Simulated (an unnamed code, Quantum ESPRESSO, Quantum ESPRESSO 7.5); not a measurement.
# Charging Ba(110), 4 layers, one monolayer of F on longbridge sites

Wanted: the capacitance of Ba(110), 4 layers, one monolayer of F on longbridge sites by the effective screening medium.

Main program and level: Quantum ESPRESSO 7.5; plane-wave DFT, PBE, GBRV ultrasoft pseudopotentials (geometry by the unnamed code with PAW datasets; geometry under PBE).

## Step 1: The starting structure

The cell holds 5 atoms: 4 Ba and 1 F. Cell: a = 4.347 Å, b = 4.347 Å, c = 28.649 Å, α = 90.0°, β = 90.0°, γ = 70.5°. It derives from Ba. Vacuum lies along c.

Coordinates:

```cif
data_structure
_symmetry_space_group_name_H-M 'P 1'
_symmetry_Int_Tables_number 1
_cell_length_a 4.3474
_cell_length_b 4.3474
_cell_length_c 28.6490
_cell_angle_alpha 90.000
_cell_angle_beta 90.000
_cell_angle_gamma 70.529
_cell_volume 510.51
loop_
_atom_site_label
_atom_site_type_symbol
_atom_site_fract_x
_atom_site_fract_y
_atom_site_fract_z
_atom_site_occupancy
Ba1 Ba 0.00000 0.00000 0.27226 1
Ba2 Ba 0.50000 0.50000 0.39616 1
Ba3 Ba 0.00000 0.00000 0.52006 1
Ba4 Ba 0.50000 0.50000 0.64397 1
F5 F 0.00000 0.00000 0.68055 1
```

This run has no spin polarisation although its electron count is odd. A spin-polarised state was not tried and may lie lower.

## Step 2: Relaxation with the unnamed code

A relaxation in the unnamed code fixes the structure of this slab for the runs on it.

Contents of input.yaml:

```yaml
crystal:
  lattice:
    - [3.5496760416, -2.51, 0.0]
    - [3.5496760416, 2.51, 0.0]
    - [0.0, 0.0, 28.6490281247]
  atoms:
    - { symbol: Ba, position: [0.0, 0.0, 0.2722605446] }
    - { symbol: Ba, position: [0.5, 0.5, 0.3961626898] }
    - { symbol: Ba, position: [0.0, 0.0, 0.5200648349] }
    - { symbol: Ba, position: [0.5, 0.5, 0.6439669801] }
    - { symbol: F, position: [0.0, 0.0, 0.680547561] }
kpoints:
  mp_grid: { grid: [8, 8, 1] }
hamiltonian:
  xc: pbe
scf:
  occupations: { method: fermi_dirac, width: 0.1 }
  convergence: { dr2_threshold: 1.0e-08 }
efield:
  axis: 3
  dipole_correction: true
  ramp_position: 0.97
  ramp_width: 0.04
relax:
  f_tol: 0.01
  constraints: [{ sites: [0, 1] }]
output:
  write_potential: true
  write_density: true
  volumetric_format: npy
```

Started as:

```sh
> dft run input.yaml --threads 4 --pin off --max-ram 8192MiB --backend cpu --events-out ev --progress --plain --runs-dir out
```

Numbers of over 12 decimals in the logs are rounded to 6 here.

The program printed:

```text
Engine: dft, aarch64-unknown-linux-gnu
Pseudopotentials: kind: paw
Pseudopotential: Ba, paw, valence charge 10, recommended cutoff 420 eV (normal), Ba.paw
Pseudopotential: F, paw, valence charge 7, recommended cutoff 420 eV (normal), F.paw
Functional definition: PBE
  parameter kappa = 0.804
  parameter beta = 0.066725
  exchange = pbe_x(kappa = kappa, mu = beta*pi^2/3)
  correlation = pbe_c(beta = beta)
Crystal: 5 atoms, lattice volume = 510.508 Å³
Basis set: ecut = 420 eV, 10005 PW (Γ), exchange–correlation on 60×60×384 points (8 copies of the dense FFT grid, shifted against one another)
Bands: 29, of which v1, the nominal top of the filled ones, is band 24 counted from 1 (23 counted from 0)
Symmetry: 4 space group operations
Space group: Cmm2 (ITA 35), of the structure as read, at distance tolerance 8.0e-5 Å
k-points: 21 of 64
Non-local potential: Ba, projectors of the file, l = 0: 3, l = 1: 2, l = 2: 2, l = 3: 2
Non-local potential: F, projectors of the file, l = 0: 2, l = 1: 2, l = 2: 1
PAW form: soft (Blöchl's): semilocal exchange-correlation on the pseudo side does not see the compensation charge
PAW one-centre angular grid: Ba, 194 points (default); XC on 64 Gauss nodes
PAW one-centre angular grid: F, 110 points (default); XC on 64 Gauss nodes
Initial density: superposition of atomic densities (neutral atoms: chi_scale 0, normalization atom), corrected by the library's trained network
Initial wavefunctions: pseudopotential atomic-orbital guess
Functional: x = pbe(κ = 0.804, μ = 0.219515), c = pbe(β = 0.066725)
SCF iter   1: F=—  HF=-24608.323039 eV  |F-HF|=—  |Δ(HF+E_count)|=         —  Δρ=1.62e-3  dr2=2.43e-1  ethr=1.77e-3  p=-0.035 e·Å  D=-1.23e-2 V/Å  ΔV_dip=0.35 eV  dr2_dipole=5.97e-2  V_vac-E_F(+/−)=2.97/2.62 eV  ⟨swp⟩=12.8  Hψ=4250  notcnv=0
efield: sawtooth ramp at fractional position 0.9700 (set: `efield.ramp_position`, or a place that a band, a saddle search or an elastic batch's reference lends), width 0.0400; the density the first Hamiltonian is built on has a dipole p = -0.035 e·Å; the dipole correction subtracts the counter field D = -1.23e-2 V/Å, which shifts the + side's vacuum level by +0.35 eV against the − side's; the planar-averaged density in the ramp window peaks in size at 4.1e-5 e/Å³
preconditioner: auto → LDOS  [metal: Δε(μ)=0.008 eV  Ē_g=3.340 eV  σ=0.100 eV  W_gap=0.02  n_scr=62 (ndim 8)  ℏωp=5.9 eV  f_vac=0.456  D(μ)=6.29/eV (n_scr^D=12)  β→1.0]
SCF iter   2: F=—  HF=-24608.322310 eV  |F-HF|=—  |Δ(HF+E_count)|=   7.29e-4  Δρ=6.55e-4  dr2=1.03e-2  ethr=5.18e-4  p=-0.050 e·Å  D=-1.77e-2 V/Å  ΔV_dip=0.51 eV  dr2_dipole=1.13e-3  V_vac-E_F(+/−)=3.03/2.52 eV  ⟨swp⟩=2.1  Hψ=820  notcnv=0
SCF iter   3: F=—  HF=-24608.323107 eV  |F-HF|=—  |Δ(HF+E_count)|=   7.98e-4  Δρ=3.02e-4  dr2=9.25e-4  ethr=2.20e-5  p=-0.056 e·Å  D=-1.98e-2 V/Å  ΔV_dip=0.57 eV  dr2_dipole=2.75e-5  V_vac-E_F(+/−)=3.02/2.46 eV  ⟨swp⟩=2.0  Hψ=1006  notcnv=0
SCF iter   4: F=—  HF=-24608.323063 eV  |F-HF|=—  |Δ(HF+E_count)|=   4.40e-5  Δρ=1.24e-4  dr2=2.93e-4  ethr=1.97e-6  p=-0.056 e·Å  D=-1.99e-2 V/Å  ΔV_dip=0.57 eV  dr2_dipole=2.11e-5  V_vac-E_F(+/−)=3.02/2.45 eV  ⟨swp⟩=2.1  Hψ=1080  notcnv=0
SCF iter   5: F=—  HF=-24608.323064 eV  |F-HF|=—  |Δ(HF+E_count)|=   7.59e-7  Δρ=7.53e-5  dr2=4.00e-5  ethr=6.23e-7  p=-0.057 e·Å  D=-2.01e-2 V/Å  ΔV_dip=0.58 eV  dr2_dipole=1.69e-6  V_vac-E_F(+/−)=3.01/2.44 eV  ⟨swp⟩=2.2  Hψ=959  notcnv=0
SCF iter   6: F=—  HF=-24608.322987 eV  |F-HF|=—  |Δ(HF+E_count)|=   7.72e-5  Δρ=3.22e-5  dr2=8.22e-6  ethr=8.52e-8  p=-0.057 e·Å  D=-2.02e-2 V/Å  ΔV_dip=0.58 eV  dr2_dipole=8.81e-7  V_vac-E_F(+/−)=3.01/2.43 eV  ⟨swp⟩=2.1  Hψ=1036  notcnv=0
SCF iter   7: F=—  HF=-24608.323016 eV  |F-HF|=—  |Δ(HF+E_count)|=   2.93e-5  Δρ=6.63e-6  dr2=7.04e-7  ethr=1.75e-8  p=-0.057 e·Å  D=-2.02e-2 V/Å  ΔV_dip=0.58 eV  dr2_dipole=9.58e-8  V_vac-E_F(+/−)=3.01/2.43 eV  ⟨swp⟩=2.0  Hψ=1077  notcnv=0
SCF iter   8: F=—  HF=-24608.323016 eV  |F-HF|=—  |Δ(HF+E_count)|=   1.49e-7  Δρ=3.04e-6  dr2=8.26e-8  ethr=1.50e-9  p=-0.057 e·Å  D=-2.03e-2 V/Å  ΔV_dip=0.58 eV  dr2_dipole=5.78e-9  V_vac-E_F(+/−)=3.01/2.43 eV  ⟨swp⟩=2.6  Hψ=1128  notcnv=0
SCF iter   9: F=—  HF=-24608.323017 eV  |F-HF|=—  |Δ(HF+E_count)|=   2.58e-8  Δρ=7.89e-7  dr2=1.14e-8  ethr=2.13e-11  p=-0.057 e·Å  D=-2.03e-2 V/Å  ΔV_dip=0.58 eV  dr2_dipole=3.38e-10  V_vac-E_F(+/−)=3.01/2.43 eV  ⟨swp⟩=10.9  Hψ=4878  notcnv=0
SCF iter  10: F=-24608.323017 eV  HF=-24608.323017 eV  |F-HF|=4.58e-10  |Δ(HF+E_count)|=   2.58e-9  Δρ=2.12e-7  dr2=6.68e-10  ethr=2.13e-11  p=-0.057 e·Å  D=-2.03e-2 V/Å  ΔV_dip=0.58 eV  dr2_dipole=1.27e-10  V_vac-E_F(+/−)=3.01/2.43 eV  ⟨swp⟩=9.2  Hψ=4103  notcnv=0
SCF 1 converged in 10 iterations: F = -24608.323017 eV  dr2 = 6.68e-10
  greatest PAW one-centre occupation: 0.959 electrons in one spin orbital (limit 2), on the Ba atom at site 0 (counted from 0), in its partial waves of l = 0
relax step   1: F+E_penalty+E_count = -24608.32301652 eV  Δ(F+E_penalty+E_count) = +0.000e0 eV  max|allowed force component| = 8.619e-1 eV/Å  Δτ_max = 0.0000 Å  (10 SCF iters, accepted)
Initial density: handed on by an earlier stage of this run
Initial wavefunctions: those handed on with the density
iter 1 solved again at ethr=1.82e-3 eV; its pass at ethr=3.10e-3 eV (dr2=8.58e-1 eV) is discarded
SCF iter   1: F=—  HF=-24608.533072 eV  |F-HF|=—  |Δ(HF+E_count)|=         —  Δρ=3.29e-3  dr2=7.92e-1  ethr=1.82e-3  p=-0.057 e·Å  D=-2.03e-2 V/Å  ΔV_dip=0.58 eV  dr2_dipole=5.99e-1  V_vac-E_F(+/−)=2.95/2.37 eV  ⟨swp⟩=1.0  Hψ=2819  notcnv=0
efield: sawtooth ramp at fractional position 0.9700 (set: `efield.ramp_position`, or a place that a band, a saddle search or an elastic batch's reference lends), width 0.0400; the density the first Hamiltonian is built on has a dipole p = -0.057 e·Å; the dipole correction subtracts the counter field D = -2.03e-2 V/Å, which shifts the + side's vacuum level by +0.58 eV against the − side's; the planar-averaged density in the ramp window peaks in size at 4.2e-6 e/Å³
preconditioner: auto → LDOS  [metal: Δε(μ)=0.012 eV  Ē_g=3.631 eV  σ=0.100 eV  W_gap=0.03  n_scr=62 (ndim 8)  ℏωp=5.9 eV  f_vac=0.447  D(μ)=6.50/eV (n_scr^D=12)  β→1.0]
SCF iter   2: F=—  HF=-24608.472037 eV  |F-HF|=—  |Δ(HF+E_count)|=   6.10e-2  Δρ=1.62e-3  dr2=1.44e-2  ethr=1.69e-3  p=0.035 e·Å  D=1.25e-2 V/Å  ΔV_dip=-0.36 eV  dr2_dipole=2.47e-7  V_vac-E_F(+/−)=2.07/2.43 eV  ⟨swp⟩=2.9  Hψ=974  notcnv=0
[...]
SCF iter   4: F=—  HF=-24608.470264 eV  |F-HF|=—  |Δ(HF+E_count)|=   9.70e-6  Δρ=2.82e-5  dr2=7.24e-6  ethr=3.54e-7  p=0.036 e·Å  D=1.29e-2 V/Å  ΔV_dip=-0.37 eV  dr2_dipole=1.71e-7  V_vac-E_F(+/−)=2.06/2.43 eV  ⟨swp⟩=2.2  Hψ=722  notcnv=0
SCF iter   5: F=—  HF=-24608.470184 eV  |F-HF|=—  |Δ(HF+E_count)|=   7.99e-5  Δρ=7.50e-6  dr2=3.88e-6  ethr=1.54e-8  p=0.037 e·Å  D=1.30e-2 V/Å  ΔV_dip=-0.37 eV  dr2_dipole=1.68e-6  V_vac-E_F(+/−)=2.06/2.43 eV  ⟨swp⟩=2.3  Hψ=1091  notcnv=0
SCF iter   6: F=—  HF=-24608.470184 eV  |F-HF|=—  |Δ(HF+E_count)|=   2.34e-8  Δρ=6.83e-6  dr2=2.90e-7  ethr=8.26e-9  p=0.037 e·Å  D=1.30e-2 V/Å  ΔV_dip=-0.37 eV  dr2_dipole=6.00e-9  V_vac-E_F(+/−)=2.06/2.43 eV  ⟨swp⟩=1.2  Hψ=618  notcnv=0
SCF iter   7: F=—  HF=-24608.470184 eV  |F-HF|=—  |Δ(HF+E_count)|=   1.33e-8  Δρ=2.06e-6  dr2=1.72e-7  ethr=6.17e-10  p=0.037 e·Å  D=1.30e-2 V/Å  ΔV_dip=-0.37 eV  dr2_dipole=6.39e-8  V_vac-E_F(+/−)=2.06/2.43 eV  ⟨swp⟩=2.4  Hψ=1100  notcnv=0
SCF iter   8: F=—  HF=-24608.470184 eV  |F-HF|=—  |Δ(HF+E_count)|=   4.77e-9  Δρ=8.40e-7  dr2=8.50e-8  ethr=3.66e-10  p=0.037 e·Å  D=1.30e-2 V/Å  ΔV_dip=-0.37 eV  dr2_dipole=4.02e-8  V_vac-E_F(+/−)=2.06/2.43 eV  ⟨swp⟩=1.1  Hψ=612  notcnv=0
SCF iter   9: F=-24608.470184 eV  HF=-24608.470184 eV  |F-HF|=2.96e-9  |Δ(HF+E_count)|=   1.76e-9  Δρ=4.12e-7  dr2=2.35e-9  ethr=2.13e-11  p=0.037 e·Å  D=1.30e-2 V/Å  ΔV_dip=-0.37 eV  dr2_dipole=7.57e-10  V_vac-E_F(+/−)=2.06/2.43 eV  ⟨swp⟩=9.0  Hψ=4394  notcnv=0
SCF 3 converged in 9 iterations: F = -24608.470184 eV  dr2 = 2.35e-9
relax step   3: F+E_penalty+E_count = -24608.47018384 eV  Δ(F+E_penalty+E_count) = -1.844e-3 eV  max|allowed force component| = 1.857e-2 eV/Å  Δτ_max = 0.0413 Å  (9 SCF iters, accepted)
[...]
relax step   4: F+E_penalty+E_count = -24608.47064341 eV  Δ(F+E_penalty+E_count) = -4.596e-4 eV  max|allowed force component| = 2.402e-2 eV/Å  Δτ_max = 0.0775 Å  (9 SCF iters, accepted)
SCF iter   1: F=—  HF=-24608.471307 eV  |F-HF|=—  |Δ(HF+E_count)|=         —  Δρ=2.92e-4  dr2=1.18e-2  ethr=5.78e-5  p=0.037 e·Å  D=1.31e-2 V/Å  ΔV_dip=-0.38 eV  dr2_dipole=3.05e-3  V_vac-E_F(+/−)=2.05/2.43 eV  ⟨swp⟩=3.3  Hψ=1256  notcnv=0
efield: sawtooth ramp at fractional position 0.9700 (set: `efield.ramp_position`, or a place that a band, a saddle search or an elastic batch's reference lends), width 0.0400; the density the first Hamiltonian is built on has a dipole p = 0.037 e·Å; the dipole correction subtracts the counter field D = 1.31e-2 V/Å, which shifts the + side's vacuum level by -0.38 eV against the − side's; the planar-averaged density in the ramp window peaks in size at 4.0e-6 e/Å³
preconditioner: auto → LDOS  [metal: Δε(μ)=0.014 eV  Ē_g=3.767 eV  σ=0.100 eV  W_gap=0.03  n_scr=62 (ndim 8)  ℏωp=5.9 eV  f_vac=0.446  D(μ)=6.37/eV (n_scr^D=12)  β→1.0]
SCF iter   2: F=—  HF=-24608.470781 eV  |F-HF|=—  |Δ(HF+E_count)|=   5.26e-4  Δρ=9.39e-5  dr2=7.83e-5  ethr=2.52e-5  p=0.037 e·Å  D=1.30e-2 V/Å  ΔV_dip=-0.37 eV  dr2_dipole=1.83e-5  V_vac-E_F(+/−)=2.06/2.43 eV  ⟨swp⟩=1.0  Hψ=777  notcnv=0
SCF iter   3: F=—  HF=-24608.470853 eV  |F-HF|=—  |Δ(HF+E_count)|=   7.27e-5  Δρ=7.19e-5  dr2=3.12e-5  ethr=1.67e-7  p=0.037 e·Å  D=1.32e-2 V/Å  ΔV_dip=-0.38 eV  dr2_dipole=5.18e-10  V_vac-E_F(+/−)=2.05/2.43 eV  ⟨swp⟩=2.1  Hψ=1101  notcnv=0
SCF iter   4: F=—  HF=-24608.470852 eV  |F-HF|=—  |Δ(HF+E_count)|=   1.21e-6  Δρ=3.77e-5  dr2=7.04e-6  ethr=6.63e-8  p=0.037 e·Å  D=1.32e-2 V/Å  ΔV_dip=-0.38 eV  dr2_dipole=5.10e-7  V_vac-E_F(+/−)=2.05/2.43 eV  ⟨swp⟩=2.0  Hψ=1014  notcnv=0
SCF iter   5: F=—  HF=-24608.470877 eV  |F-HF|=—  |Δ(HF+E_count)|=   2.46e-5  Δρ=1.08e-5  dr2=1.22e-6  ethr=1.50e-8  p=0.037 e·Å  D=1.32e-2 V/Å  ΔV_dip=-0.38 eV  dr2_dipole=3.68e-7  V_vac-E_F(+/−)=2.05/2.43 eV  ⟨swp⟩=2.0  Hψ=1034  notcnv=0
SCF iter   6: F=—  HF=-24608.470877 eV  |F-HF|=—  |Δ(HF+E_count)|=   5.02e-8  Δρ=2.19e-6  dr2=9.75e-8  ethr=2.60e-9  p=0.037 e·Å  D=1.32e-2 V/Å  ΔV_dip=-0.38 eV  dr2_dipole=3.28e-9  V_vac-E_F(+/−)=2.05/2.43 eV  ⟨swp⟩=2.8  Hψ=1176  notcnv=0
SCF iter   7: F=-24608.470877 eV  HF=-24608.470877 eV  |F-HF|=1.59e-9  |Δ(HF+E_count)|=   1.52e-8  Δρ=7.07e-7  dr2=6.65e-9  ethr=2.13e-11  p=0.037 e·Å  D=1.32e-2 V/Å  ΔV_dip=-0.38 eV  dr2_dipole=3.56e-10  V_vac-E_F(+/−)=2.05/2.43 eV  ⟨swp⟩=10.2  Hψ=4699  notcnv=0
SCF 5 converged in 7 iterations: F = -24608.470877 eV  dr2 = 6.65e-9
relax step   5: F+E_penalty+E_count = -24608.47087670 eV  Δ(F+E_penalty+E_count) = -2.333e-4 eV  max|allowed force component| = 7.314e-3 eV/Å  Δτ_max = 0.0262 Å  (7 SCF iters, accepted)
NSCF: frozen V_eff on 21 k-points
the band table was solved once a step of the walk had ended and its energy, with any forces and stress, was formed, with the checks that follow a solve (3150 applications of the Hamiltonian). They found nothing against the state; the energy, forces and stress were not computed again (output.eigenvalues in the input reference)
WARN: The output density's exchange-correlation potential varies sharply where the density is thin. Do not read a vacuum level from v_tot or v_xc, or from such a field of the output density. On a cell that repeats whose density bears no net charge and no dipole along the vacuum's axis use v_es (v_loc + v_h of the components); under efield.dipole_correction with no amplitude use v_es + v_field, which holds any externa [...]
SCF converged after 7 iterations
Free energy (F): -24608.470877 eV
Harris-Foulkes:  -24608.470877 eV  (|F-HF|=1.59e-9)
Internal energy: -24608.262934 eV  (E = F + TS)
E sigma→0 (E₀):  -24608.366905 eV
Entropy (-TS):   -0.207943 eV (-41.589 meV/atom)
Fermi energy:    2.009093 eV
Dipole field:    D = 0.013256 V/Å  (p = 0.037399 e·Å, saw-weighted, corrected)
Work function:   Φ+ = 2.0510 eV   Φ− = 2.4307 eV
Levels:          The Fermi level and band energies are counted from a zero that moves with the ramp; work functions are not
--- Per-component energies (eV) ---
  E_band       = -569.165207
  E_kinetic    = 870.874075
  E_local      = -14414.872108  (includes V_loc(G=0)·N_el)
  E_nonlocal   = 301.208767
  E_hartree    = 6759.400917
  E_xc         = -745.990070
  E_vxc        = -636.575356  (∫ρ·V_xc dr)
  E_paw        = -21103.298997  (= ΣΔE_a)
  E_vpaw       = -208.547771  (= ΣTr[D̂ρ^β])
  E_aug_tail   = 0.002043  (compensation charges beyond the density's cutoff)
  E_efield     = 0.000248  (sawtooth field / dipole correction)
  E_vefield    = -0.061584  (∫n·V_field dr)
  E_ewald      = 3724.412192
  E_smearing   = -0.207943  (= −TS)
  E_closure    = -0.000000  (closes the sum)
  Σ components = -24608.470877   (vs F -24608.470877, Δ=0.00e0)
--- Forces (eV/Å), atoms counted from 1 ---
  atom   1  Ba     0.00000000     0.00000000     0.05521909
  atom   2  Ba     0.00000000     0.00000000    -0.05556672
  atom   3  Ba     0.00000000     0.00000000     0.00731364
  atom   4  Ba     0.00000000     0.00000000    -0.00689668
  atom   5  F      0.00000000     0.00000000    -0.00006563
  max |Σ_I F_I| component: 3.70e-6 eV/Å
--- Band table (eV; the first three rows and the last of 21) ---
  k-point 0: bands = [... 20 lower, -0.5236, 0.0285, 0.7339, 1.4344, 2.4373, 2.7260, 2.8201, 2.9389, ... 1 higher]
  k-point 1: bands = [... 20 lower, -0.3153, 0.2220, 0.9238, 1.6197, 2.4709, 2.7308, 2.8778, 2.9248, ... 1 higher]
  k-point 2: bands = [... 20 lower, 0.2345, 0.6939, 1.3274, 1.9947, 2.4563, 2.6270, 2.7850, 2.8596, ... 1 higher]
  k-point 20: bands = [... 20 lower, 1.3114, 1.5863, 1.5978, 1.6533, 1.9392, 2.5563, 2.9449, 3.2993, ... 1 higher]
--- Relaxed structure (5 steps of the walk, 5 accepted, 0 SCFs on fresh bases) ---
  F+E_penalty+E_count = -24608.47087670 eV   max|allowed force component| = 7.314e-3 eV/Å
  atoms:
    - { symbol: Ba, position: [0.0, 0.0, 0.272261] }
    - { symbol: Ba, position: [0.5, 0.5, 0.396163] }
    - { symbol: Ba, position: [0.0, 0.0, 0.522307] }
    - { symbol: Ba, position: [0.5, 0.5, 0.654864] }
    - { symbol: F, position: [0.0, 0.0, 0.676788] }
```

Run time: 38 s. Hardware: 4 threads of Arm Neoverse V2, shared host; peak memory 0.83 GiB.

Relaxation path:

```csv
step,energy less that of the first step (eV),largest force component (eV/Å)
1,0.0000,0.8619
2,-0.1453,0.0734
3,-0.1472,0.0186
4,-0.1476,0.0240
5,-0.1479,0.0073
```

The atoms that moved most (Å):

```csv
atom,dx,dy,dz,length
Ba4,0.000,0.000,0.312,0.312
F5,0.000,0.000,-0.108,0.108
Ba3,0.000,0.000,0.064,0.064
```

The relaxed structure:

```xyz
5
Lattice="3.5497 -2.5100 0.0000 3.5497 2.5100 0.0000 0.0000 0.0000 28.6490" Properties=species:S:1:pos:R:3
Ba    0.0000    0.0000    7.8000
Ba    3.5497    0.0000   11.3497
Ba    0.0000    0.0000   14.9636
Ba    3.5497    0.0000   18.7612
F     0.0000    0.0000   19.3893
```

The relaxation lowers the energy by 30 meV an atom. Held were the atoms numbered 1 and 2; the forces quoted are those on the free ones.

Read from the output:

```
free energy                     : -24608.4709 eV
energy at zero smearing         : -24608.3669 eV
smearing term TS                : 0.2079 eV
Fermi energy                    : 2.009 eV
symmetry operations             : 4
work function of the upper face : 2.051 eV
work function of the lower face : 2.431 eV
dipole along the normal         : 0.03740 e·Å
```

(Continued in part 2 of 6.)

[Logs are printed without paths, hosts, clocks, repeated set-up lines and the standing remarks that a program may print on its own settings, such as how far it seeks lower states.]

[Hosts, paths, dates, database ids (printed as entryN), source tags and the programs' standing remarks are cut or masked in the printed files.]

[Maps of the electrostatic potential energy from the unnamed code leave out the sawtooth potential of an applied field or a dipole correction, so their vacuum need not be flat; planar profiles and work functions include it.]
